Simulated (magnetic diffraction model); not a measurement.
## Which magnetic order? K₂Dy

Space group I4/mmm (no. 139), a = 4.8600 Å, c = 12.0850 Å.

| site | atom | x | y | z |
| --- | --- | --- | --- | --- |
| 2a | Dy | 0 | 0 | 0 |
| 4e | K | 1/2 | 1/2 | 0.1704 |

This is a made-up structure (elements placed in a structure type, unrelaxed), so the numbers test the method and describe no known phase.

Only Dy is taken to order (form factors of Dy3+); orders and moment sizes are assumed, and not adapted to the symmetry. Radiation: neutrons of λ = 2.52 Å (absorption by Dy left out), 5° to 90°; isotropic B of 0.11 Å² (Dy) and 0.19 Å² (K). Simulated constant-wavelength pattern: nuclear and magnetic terms add, the magnetic one as |2.695 fm × Σ f S⊥ exp(2πi Q·r) exp(−B s²)|², summed over all Q at one angle with the factor 1/(sin²θ cos θ). For collinear order S is the moment m, which repeats by lattice and centring translations R with the sign exp(−2πi k·R). Free-ion form factors, Sears's scattering lengths of 1992, no absorption; a label names one of the reflections at its angle. The strongest nuclear line in the range is 100, and lines under 0.2 are left out.

Above the ordering temperature:

| 2θ (°) | index | I |
| --- | --- | --- |
| 24.07 | (0 0 2) | 25.4 |
| 32.45 | (1 0 1) | 61.7 |
| 43.02 | (1 1 0) | 60.5 |
| 47.94 | (1 0 3) | 100.0 |
| 49.30 | (0 0 4) | 7.8 |
| 49.90 | (1 1 2) | 26.7 |
| 62.47 | (2 0 0) | 32.7 |
| 67.46 | (1 1 4) | 19.2 |
| 67.96 | (2 0 2) | 16.6 |
| 71.21 | (1 0 5) | 14.6 |
| 72.17 | (2 1 1) | 32.7 |
| 77.45 | (0 0 6) | 12.2 |
| 82.41 | (2 1 3) | 91.3 |
| 83.43 | (2 0 4) | 14.8 |

Below it (cell unchanged):

```csv
2θ (°),I
11.97,215.6
24.07,25.4
30.05,33.1
32.45,61.7
36.45,22.1
38.87,53.9
43.02,60.5
44.81,30.8
47.94,100.0
49.30,7.8
49.90,26.7
57.62,23.8
58.82,27.6
62.47,32.7
62.84,7.0
63.86,14.0
67.46,19.2
67.96,16.6
70.86,10.9
71.21,14.6
72.17,32.7
74.54,12.4
76.06,21.0
77.45,12.2
79.19,14.5
82.41,91.3
83.43,14.8
85.25,14.0
```

**Question.** Find the propagation vector, then choose among these models:
A. collinear moments along [110], 7.1 μB on Dy
B. collinear moments along [111], 7.1 μB on Dy
C. collinear moments along [100], 7.1 μB on Dy

The new lines index as (0 0 1) at 11.97°, (1 0 0) at 30.05°, (0 0 3) at 36.45° and (1 0 2) at 38.87°, that is as H ± k with k = (0 1 0). The indices are whole but break the lattice centring, so the moments reverse under a centring translation, those with k·t a half-integer.

Magnetic intensity, observed (below minus above) and for each model:

| 2θ (°) | index | observed | A | B | C |
| --- | --- | --- | --- | --- | --- |
| 11.97 | (0 0 1) | 215.6 | 215.6 | 52.7 | 215.6 |
| 30.05 | (0 1 0) | 33.1 | 33.1 | 58.1 | 33.1 |
| 36.45 | (0 0 3) | 22.1 | 22.1 | 5.4 | 22.1 |
| 44.81 | (1 1 1) | 30.8 | 30.8 | 47.6 | 30.8 |
| 58.82 | (1 0 4) | 27.6 | 27.6 | 13.5 | 27.6 |
| 63.86 | (2 0 1) | 14.0 | 14.0 | 23.0 | 14.0 |
| 76.06 | (2 1 2) | 21.0 | 21.0 | 30.3 | 21.0 |
| 85.25 | (1 0 6) | 14.0 | 14.0 | 5.1 | 14.0 |

Models A and C match alike on every line, so these data can't choose among them (such ties are often domains of one structure): a powder sees only the angle between collinear moments and the unique axis of a uniaxial spin configuration, and no direction at all where the configuration is cubic.

The structure used: k = (0 1 0), collinear moments along [110], 7.1 μB on Dy.

[Logs are printed without paths, hosts, clocks, repeated set-up lines and the standing remarks that a program may print on its own settings, such as how far it seeks lower states.]
